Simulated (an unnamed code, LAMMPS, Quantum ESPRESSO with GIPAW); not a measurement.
# NMR parameters of a model of fluorophosphate glass, P4AlNa3Li3F9O10, part 3 of 3

LAMMPS, the unnamed code and Quantum ESPRESSO with GIPAW; PBE.

So far. Step 3 (Field gradients): The largest coupling is 9.7 MHz, on O23 (bridging P-O-P).

## (5) GIPAW: job nmr

Level of this step: DFT, PBE, plane-wave PAW (pslibrary 1.0.0 recipes), scalar-relativistic, GIPAW shieldings (Quantum ESPRESSO with GIPAW).

Linear response to a magnetic field of long wavelength gives the induced current, and from it the shielding tensor of every atom at once.

The input, nmr.in:

```
&inputgipaw
  job = 'nmr'
  prefix = 'x'
  tmp_dir = './tmp/'
  restart_mode = 'from_scratch'
  verbosity = 'low'
  q_gipaw = 0.01
  spline_ps = .true.
  conv_threshold = 1.0d-12
  use_nmr_macroscopic_shape = .false.
  pawproj(1) = .true.
  pawproj(2) = .true.
  pawproj(3) = .true.
  pawproj(4) = .true.
  pawproj(5) = .true.
  pawproj(6) = .true.
/
```

Started as:

```
> mpirun -np 4 gipaw.x -in nmr.in > nmr.out
```

The program printed:

```text
[banner, memory and clock lines left out]
[a note of our patched build left out]

     Parallelizing q-star over 1 images

     IMPORTANT: XC functional enforced from input :
     Exchange-correlation= PBE
                           (   1   4   3   4   0   0   0)
     Any further DFT definition will be discarded
     Please, verify this is what you really want

     Check: negative core charge=   -0.000001
[...]
alpha_pv=     96.9935 eV

     spline_ps is .false., expect some extrapolation errors

     q-space interpolation up to    84.00 Rydberg

     GIPAW job: nmr
     NMR macroscopic correction: no
[...]
Computing the magnetic susceptibility     isolve=0    ethr=  0.1000E-11
     Starting from scratch
     k-point #    1 of     4      pool #  1
[...]
End of magnetic susceptibility calculation

     f-sum rule (1st term):
          -154.7251         -0.0142          0.0216
            -0.0141       -154.7241         -0.0161
             0.0221         -0.0163       -154.7740

     f-sum rule (2nd term):
            -6.3386          0.0145         -0.0212
             0.0144         -6.3497          0.0162
            -0.0213          0.0165         -6.3002

     f-sum rule (should be  -161.0592):
          -161.0637          0.0003          0.0004
             0.0003       -161.0738          0.0001
             0.0008          0.0001       -161.0742

[... susceptibilities left out ...]
     Contributions to the NMR chemical shifts: -------------------------------

     Macroscopic shape contribution in ppm:                    0.00
             0.0000          0.0000          0.0000
             0.0000          0.0000          0.0000
             0.0000          0.0000          0.0000

     Core contribution in ppm:

     Atom  1  P   pos: (  0.491314  1.044485  0.474983)  core sigma:         908.79
     Atom  2  P   pos: (  0.367626  0.488804  0.491144)  core sigma:         908.79
     Atom  3  P   pos: (  0.205651  0.817644  0.726323)  core sigma:         908.79
     Atom  4  P   pos: (  0.799202  0.950124  0.734421)  core sigma:         908.79
     Atom  5  Al  pos: (  0.709206  0.236279  0.651508)  core sigma:         766.76
     Atom  6  Na  pos: (  0.764018  0.867083  0.131780)  core sigma:         377.27
     Atom  7  Na  pos: (  0.449951  1.233754  1.128596)  core sigma:         377.27
     Atom  8  Na  pos: (  0.598626  0.540317  0.957377)  core sigma:         377.27
     Atom  9  Li  pos: ( -0.039642  0.093305  0.938505)  core sigma:           0.00
     Atom 10  Li  pos: (  0.870175  0.271404  0.187811)  core sigma:           0.00
     Atom 11  Li  pos: (  0.053972  0.469416  0.965816)  core sigma:           0.00
     Atom 12  F   pos: (  0.139384  0.965959  0.909677)  core sigma:         306.42
     Atom 13  F   pos: (  0.376880  0.441888  0.269903)  core sigma:         306.42
     Atom 14  F   pos: (  0.543970  0.223966  0.854665)  core sigma:         306.42
     Atom 15  F   pos: (  0.872703  0.366507  0.812193)  core sigma:         306.42
     Atom 16  F   pos: (  0.756641  0.039141  0.076339)  core sigma:         306.42
[...]
Atom 20  F   pos: (  0.101390  0.223791 -0.022136)  core sigma:         306.42
     Atom 21  O   pos: (  0.991326  0.834060  0.669055)  core sigma:         271.07
     Atom 22  O   pos: (  0.264619  0.651536  0.854708)  core sigma:         271.07
     Atom 23  O   pos: (  0.337976  0.993032  0.648213)  core sigma:         271.07
     Atom 24  O   pos: (  0.847710  1.163997  0.746912)  core sigma:         271.07
     Atom 25  O   pos: (  0.268525  0.685103  0.498537)  core sigma:         271.07
[...]
Atom 30  O   pos: (  0.563870  0.471359  0.579745)  core sigma:         271.07

     Bare contribution in ppm:

     Atom  1  P   pos: (  0.491314  1.044485  0.474983)  bare sigma:         -37.08
[...]
Atom  6  Na  pos: (  0.764018  0.867083  0.131780)  Total sigma:         565.19
[...]
Na      6    anisotropy:     29.07    eta:    0.6332
[...]
Atom  7  Na  pos: (  0.449951  1.233754  1.128596)  Total sigma:         563.61
[...]
Na      7    anisotropy:    -29.85    eta:    0.8948
[...]
Atom  8  Na  pos: (  0.598626  0.540317  0.957377)  Total sigma:         557.70
[...]
Na      8    anisotropy:    -20.88    eta:    0.6564
[...]
Atom  9  Li  pos: ( -0.039642  0.093305  0.938505)  Total sigma:          82.35
[...]
Li      9    anisotropy:     -7.45    eta:    0.8303
[...]
Atom 10  Li  pos: (  0.870175  0.271404  0.187811)  Total sigma:          82.69
[...]
Li     10    anisotropy:      8.67    eta:    0.8840
[...]
Atom 11  Li  pos: (  0.053972  0.469416  0.965816)  Total sigma:          82.71
[...]
Li     11    anisotropy:     -5.94    eta:    0.5429
[...]
Atom 12  F   pos: (  0.139384  0.965959  0.909677)  Total sigma:         171.88
[...]
F      12    anisotropy:    206.07    eta:    0.0781
[...]
Atom 13  F   pos: (  0.376880  0.441888  0.269903)  Total sigma:         230.87
[...]
F      13    anisotropy:    176.76    eta:    0.0662
[...]
Atom 14  F   pos: (  0.543970  0.223966  0.854665)  Total sigma:         328.40
[...]
F      14    anisotropy:     55.54    eta:    0.2027
[...]
Atom 15  F   pos: (  0.872703  0.366507  0.812193)  Total sigma:         339.76
[...]
F      15    anisotropy:     47.70    eta:    0.2402
[...]
Atom 16  F   pos: (  0.756641  0.039141  0.076339)  Total sigma:         372.10
[...]
F      16    anisotropy:    -23.17    eta:    0.9668
[...]
Atom 17  F   pos: (  0.225111  0.332516  0.561812)  Total sigma:         203.72
[...]
F      17    anisotropy:    166.25    eta:    0.0723
[...]
Atom 18  F   pos: (  0.859967  0.266263  0.449467)  Total sigma:         335.69
[...]
F      18    anisotropy:     63.39    eta:    0.3957
[...]
Atom 19  F   pos: (  0.817334  0.534770  0.077435)  Total sigma:         389.90
[...]
F      19    anisotropy:     17.60    eta:    0.7545
[...]
Atom 20  F   pos: (  0.101390  0.223791 -0.022136)  Total sigma:         382.58
[...]
F      20    anisotropy:     30.71    eta:    0.9726
[...]
Atom 21  O   pos: (  0.991326  0.834060  0.669055)  Total sigma:         112.77
[...]
O      21    anisotropy:    119.24    eta:    0.4805
[...]
Atom 22  O   pos: (  0.264619  0.651536  0.854708)  Total sigma:         132.63
[...]
O      22    anisotropy:    -92.28    eta:    0.9204
[...]
Atom 23  O   pos: (  0.337976  0.993032  0.648213)  Total sigma:         109.48
[...]
O      23    anisotropy:    118.13    eta:    0.5409
[...]
Atom 24  O   pos: (  0.847710  1.163997  0.746912)  Total sigma:         164.93
[...]
O      24    anisotropy:     79.18    eta:    0.2881
[...]
Atom 25  O   pos: (  0.268525  0.685103  0.498537)  Total sigma:          88.34
[...]
O      25    anisotropy:    113.90    eta:    0.5256
[...]
Atom 26  O   pos: (  0.529497  0.090188  0.496521)  Total sigma:         152.09
[...]
O      26    anisotropy:     76.04    eta:    0.4215
[...]
Atom 27  O   pos: (  0.702852  0.857433  0.903605)  Total sigma:         157.36
[...]
O      27    anisotropy:     76.66    eta:    0.1424
[...]
Atom 28  O   pos: (  0.678637  0.912844  0.535896)  Total sigma:         114.44
[...]
O      28    anisotropy:     78.53    eta:    0.4644
[...]
Atom 29  O   pos: (  0.432085  0.984709  0.277210)  Total sigma:         162.67
[...]
O      29    anisotropy:     85.73    eta:    0.0718
[...]
Atom 30  O   pos: (  0.563870  0.471359  0.579745)  Total sigma:         164.32
[...]
O      30    anisotropy:     79.83    eta:    0.3192
[...]
```

Hardware: 4 MPI ranks of Arm Neoverse V1, shared host.

This build of gipaw.x prints that it isn't audited and that its numbers are no references by themselves.

The f-sum rule, a check on cutoff and mesh, is missed by at most 0.015 electrons on its diagonal, or 5.0e-4 an atom.

## (6) NMR parameters atom by atom

To read the numbers as a spectroscopist would, each atom is sorted by its first and second neighbours.

To turn shieldings into shifts, lines fitted to measured solids are used. 7Li: δ = (88.02 − σ), zero at aqueous Li+, fitted to 7 measured sites in Li2CO3, Li2O, Li2S, Li2Si2O5, Li3PO4, LiF and SrLi2SiO4, with a scatter of 0.56 ppm (standard error over the points kept); 23Na: δ = (558.5 − σ) / 1.367, zero at aqueous Na+, fitted to 5 measured sites in Na2S, Na2Si2O5, NaCl, NaF and NaOH, with a scatter of 2.9 ppm (standard error over the points kept); 17O: δ = (263.5 − σ) / 1.182, zero at liquid water, fitted to 7 measured sites in Al2O3, Li2SO4·H2O, MgO, Na2Si2O5 and SiO2, with a scatter of 5.0 ppm (standard error over the points kept). Those crystals were relaxed in atoms and cell by the unnamed code on the PAW set used for this model (soft_1). The σ that goes into the lines is σ_iso plus the shape term of a spherical sample, 6.2 ppm here. No line is used for 19F: its fit to 4 measured sites scatters by 11 ppm, over our bar. Of the shifts, all of 23Na (fitted from 7.17 to 49.8 ppm) and some of 17O (fitted from -8 to 109 ppm) lie beyond the fitted range, where the error can exceed the scatter.

The shieldings hold no macroscopic shape term. Neighbours count within bond cut-offs, each next neighbour once, also across a shared edge; Qn counts bridges to any network cation, and angles are those at anions between two network cations; modifiers count anions within a fixed reach (Li 2.6, Na and Ca 3.0, Sr 3.2, Ba 3.4, K 3.45 Å to O), and bonds to H stay out of an anion's mean; (×n) marks like atoms. Qn is a tetrahedron with n bridging anions; a number in brackets is a coordination number. C_Q is for 27Al, 7Li, 23Na and 17O.

| atom | surroundings | further | mean bond (Å) | bridge angle (°) | σ_iso (ppm) | span (ppm) | δ_iso (ppm) | C_Q (MHz) | η_Q |
| --- | --- | --- | --- | --- | --- | --- | --- | --- | --- |
| P1 | Q3 | O4; next 1 Al, 2 P | 1.565 | 134 | 308.6 | 286.6 | - | - | - |
| P2 | Q2 | F2O2; next 1 Al, 1 P | 1.529 | 127 | 293.4 | 184.0 | - | - | - |
| P3 | P[5] | FO4; next 3 P | 1.659 | 132 | 353.4 | 353.1 | - | - | - |
| P4 | Q3 | O4; next 1 Al, 2 P | 1.562 | 129 | 300.4 | 249.1 | - | - | - |
| Al5 | Al[6] | F3O3; next 3 P | 1.869 | 134 | 553.6 | 55.0 | - | -8.70 | 0.70 |
| Na6 | Na[5] | F2O3 | 2.513 | - | 565.2 | 35.2 | -9.5 | -4.01 | 0.65 |
| Na7 | Na[4] | F3O | 2.363 | - | 563.6 | 38.8 | -8.3 | 5.07 | 0.50 |
| Na8 | Na[6] | F3O3 | 2.442 | - | 557.7 | 25.5 | -4.0 | 3.50 | 0.31 |
| Li9 | Li[5] | F4O | 2.051 | - | 82.35 | 9.5 | -0.58 | -0.244 | 0.28 |
| Li10 | Li[4] | F4 | 1.941 | - | 82.69 | 11.2 | -0.92 | -0.150 | 0.23 |
| Li11 | Li[4] | F3O | 1.951 | - | 82.71 | 7.0 | -0.94 | -0.105 | 0.93 |
| F12 | non-bridging P-F | near 1 Li | 1.692 | - | 171.9 | 211.4 | - | - | - |
| F13 | non-bridging P-F | - | 1.564 | - | 230.9 | 180.7 | - | - | - |
| F14 | non-bridging Al-F | near 2 Na | 1.811 | - | 328.4 | 59.3 | - | - | - |
| F15 | non-bridging Al-F | near 2 Li, 1 Na | 1.821 | - | 339.8 | 51.5 | - | - | - |
| F16 | free F | near 2 Li, 2 Na | 2.150 | - | 372.1 | 30.6 | - | - | - |
| F17 | non-bridging P-F | - | 1.541 | - | 203.7 | 170.3 | - | - | - |
| F18 | non-bridging Al-F | near 1 Li | 1.754 | - | 335.7 | 71.8 | - | - | - |
| F19 | free F | near 2 Li, 2 Na | 2.145 | - | 389.9 | 22.0 | - | - | - |
| F20 | free F | near 3 Li, 1 Na | 2.029 | - | 382.6 | 40.7 | - | - | - |
| O21 | bridging P-O-P | - | 1.615 | 130 | 112.8 | 138.3 | 122.3 | -9.12 | 0.28 |
| O22 | non-bridging P-O | near 1 Li, 1 Na | 1.506 | - | 132.6 | 120.6 | 105.5 | -6.58 | 0.76 |
| O23 | bridging P-O-P | - | 1.624 | 141 | 109.5 | 139.4 | 125.1 | -9.68 | 0.06 |
| O24 | bridging Al-O-P | near 1 Li | 1.725 | 135 | 164.9 | 86.8 | 78.1 | -6.35 | 0.40 |
| O25 | bridging P-O-P | - | 1.696 | 125 | 88.3 | 133.9 | 143.0 | -7.64 | 0.41 |
| O26 | bridging Al-O-P | - | 1.714 | 138 | 152.1 | 86.7 | 89.0 | -6.42 | 0.30 |
| O27 | non-bridging P-O | near 2 Na | 1.490 | - | 157.4 | 80.3 | 84.5 | -5.29 | 0.14 |
| O28 | bridging P-O-P | near 1 Na | 1.631 | 122 | 114.4 | 90.7 | 120.9 | -7.88 | 0.69 |
| O29 | non-bridging P-O | near 2 Na | 1.485 | - | 162.7 | 87.8 | 80.0 | -5.39 | 0.30 |
| O30 | bridging Al-O-P | near 1 Na | 1.732 | 129 | 164.3 | 88.3 | 78.7 | -6.21 | 0.12 |

Gathered by surroundings (P_Q = |C_Q| (1 + η²/3)^½):

| nucleus | surroundings | atoms | scale | mean (ppm) | range (ppm) | mean P_Q (MHz) |
| --- | --- | --- | --- | --- | --- | --- |
| 31P | Q2 | 1 | σ_iso | 293.4 | - | - |
| 31P | Q3 | 2 | σ_iso | 304.5 | 300.4 to 308.6 | - |
| 31P | P[5] | 1 | σ_iso | 353.4 | - | - |
| 27Al | Al[6] | 1 | σ_iso | 553.6 | - | 9.37 |
| 19F | non-bridging P-F | 3 | σ_iso | 202.2 | 171.9 to 230.9 | - |
| 19F | non-bridging Al-F | 3 | σ_iso | 334.6 | 328.4 to 339.8 | - |
| 19F | free F | 3 | σ_iso | 381.5 | 372.1 to 389.9 | - |
| 7Li | Li[5] | 1 | δ_iso | -0.58 | - | 0.247 |
| 7Li | Li[4] | 2 | δ_iso | -0.93 | -0.94 to -0.92 | 0.135 |
| 23Na | Na[6] | 1 | δ_iso | -4.0 | - | 3.56 |
| 23Na | Na[4] | 1 | δ_iso | -8.3 | - | 5.28 |
| 23Na | Na[5] | 1 | δ_iso | -9.5 | - | 4.29 |
| 17O | bridging P-O-P | 4 | δ_iso | 127.8 | 120.9 to 143.0 | 8.82 |
| 17O | non-bridging P-O | 3 | δ_iso | 90.0 | 80.0 to 105.5 | 5.99 |
| 17O | bridging Al-O-P | 3 | δ_iso | 81.9 | 78.1 to 89.0 | 6.42 |

Simulated spectrum: 7Li fast MAS, 23.5 T (388.9 MHz), central transition to second order, lines broadened by 0.4 ppm; rigid lattice, with dipolar and J couplings and satellite transitions left out.

δ (ppm), intensity and a bar:
```
     1.03       0.00 
     0.93       0.00 
     0.83       0.00 
     0.72       0.01 
     0.62       0.01 
     0.52       0.01 
     0.42       0.01 
     0.31       0.01 
     0.21       0.01 
     0.11       0.02 
     0.00       0.02 #
    -0.10       0.03 #
    -0.20       0.06 ##
    -0.30       0.14 ####
    -0.41       0.29 #########
    -0.51       0.48 ##############
    -0.61       0.64 ###################
    -0.72       0.76 #######################
    -0.82       0.92 ###########################
    -0.91       1.00 ##############################
    -0.92       1.00 ##############################
    -1.02       0.82 #########################
    -1.13       0.49 ###############
    -1.23       0.23 #######
    -1.33       0.09 ###
    -1.44       0.04 #
    -1.54       0.03 #
    -1.64       0.02 
    -1.74       0.01 
    -1.85       0.01 
    -1.95       0.01 
    -2.05       0.01 
    -2.16       0.01 
    -2.26       0.01 
    -2.36       0.01 
    -2.46       0.00 
    -2.56       0.00
```

Well-separated maxima, weaker and overlapping ones left out (ppm: height): -0.91: 1.00.

Simulated spectrum: 23Na fast MAS, 9.4 T (105.9 MHz), central transition to second order, lines broadened by 5 ppm; rigid lattice, with dipolar and J couplings and satellite transitions left out.

δ (ppm), intensity and a bar:
```
     17.3       0.00 
     11.5       0.00 
      5.8       0.00 
      0.0       0.01 
     -5.7       0.05 #
    -11.5       0.39 ############
    -17.2       0.69 #####################
    -21.1       0.80 ########################
    -23.0       0.77 #######################
    -28.7       0.69 #####################
    -34.5       0.73 ######################
    -40.2       0.89 ###########################
    -43.6       1.00 ##############################
    -46.0       0.92 ############################
    -51.7       0.76 #######################
    -57.5       0.68 ####################
    -63.2       0.53 ################
    -69.0       0.39 ############
    -74.7       0.33 ##########
    -80.5       0.31 #########
    -86.2       0.35 ##########
    -88.6       0.37 ###########
    -92.0       0.28 ########
    -97.7       0.16 #####
   -103.4       0.13 ####
   -109.2       0.10 ###
   -114.9       0.08 ###
   -120.7       0.08 ##
   -126.4       0.05 ##
   -132.2       0.03 #
   -137.9       0.02 #
   -143.7       0.02 #
   -149.4       0.02 #
   -155.2       0.02 #
   -160.9       0.00 
   -166.7       0.00 
   -172.4       0.00 
   -178.2       0.00 
   -183.4       0.00
```

Well-separated maxima, weaker and overlapping ones left out (ppm: height): -21.1: 0.80, -43.6: 1.00, -88.6: 0.37.

## (7) Summary of results

```yaml
non_bridging_anions_per_network_cation: 1.80
31p_in_q2: 1 atom, mean σ_iso 293.4 ppm
31p_in_q3: 2 atoms, mean σ_iso 304.5 ppm
31p_p_with_5_neighbours: 1 atom, mean σ_iso 353.4 ppm
27al_al_with_6_neighbours: 1 atom, mean σ_iso 553.6 ppm, mean P_Q 9.37 MHz
19f_non_bridging_p_f: 3 atoms, mean σ_iso 202.2 ppm
19f_non_bridging_al_f: 3 atoms, mean σ_iso 334.6 ppm
19f_free_f: 3 atoms, mean σ_iso 381.5 ppm
7li_li_with_5_neighbours: 1 atom, mean δ_iso -0.58 ppm, mean P_Q 0.25 MHz
7li_li_with_4_neighbours: 2 atoms, mean δ_iso -0.93 ppm, mean P_Q 0.14 MHz
23na_na_with_6_neighbours: 1 atom, mean δ_iso -4.0 ppm, mean P_Q 3.56 MHz
23na_na_with_4_neighbours: 1 atom, mean δ_iso -8.3 ppm, mean P_Q 5.28 MHz
23na_na_with_5_neighbours: 1 atom, mean δ_iso -9.5 ppm, mean P_Q 4.29 MHz
17o_bridging_p_o_p: 4 atoms, mean δ_iso 127.8 ppm, mean P_Q 8.82 MHz
17o_non_bridging_p_o: 3 atoms, mean δ_iso 90.0 ppm, mean P_Q 5.99 MHz
17o_bridging_al_o_p: 3 atoms, mean δ_iso 81.9 ppm, mean P_Q 6.42 MHz
```

The 30 atoms fall into 15 classes of surroundings; 31P covers σ_iso 293.4 to 353.4 ppm over Q2, Q3 and P[5]. The mean 31P shift (read from the shieldings) (their first shells also differ in F and O) falls with the number of bridging anions, by 11 ppm per bridge from Q2 to Q3, the order on which Qn assignments rest, though with so few atoms angles weigh in as well. Non-bridging oxygens have smaller couplings than bridging ones (mean P_Q 6.0 against 7.8 MHz), as their bonds to the modifiers are more ionic. The cell grew by 15.4 % in volume. A cell this small, quenched at 10 K/ps, samples local units but gives no reliable shares of them. Strain and the lack of motion tend to raise the couplings of tetrahedral and modifier sites above measured ones. In tests on four oxide crystals this set-up gave field gradients 4 to 9 % above those of a second PAW code at oxygen, and 6 % below at Al in corundum. The k mesh (2×2×2, shifted) is coarse and was not converged for this cell.

[Banner, clock, file and message-heading lines were taken out of the pw.x and gipaw.x logs.]

[Logs are printed without paths, hosts, clocks, repeated set-up lines and the standing remarks that a program may print on its own settings, such as how far it seeks lower states.]

[Hosts, paths, dates, database ids (printed as entryN), source tags and the programs' standing remarks are cut or masked in the printed files.]

[Where a shifted k mesh is named, it is that of the shielding runs; field gradients and relaxations by the unnamed code can have run on the unshifted mesh.]

[This study's Quantum ESPRESSO runs used a patched development version (8.0dev).]
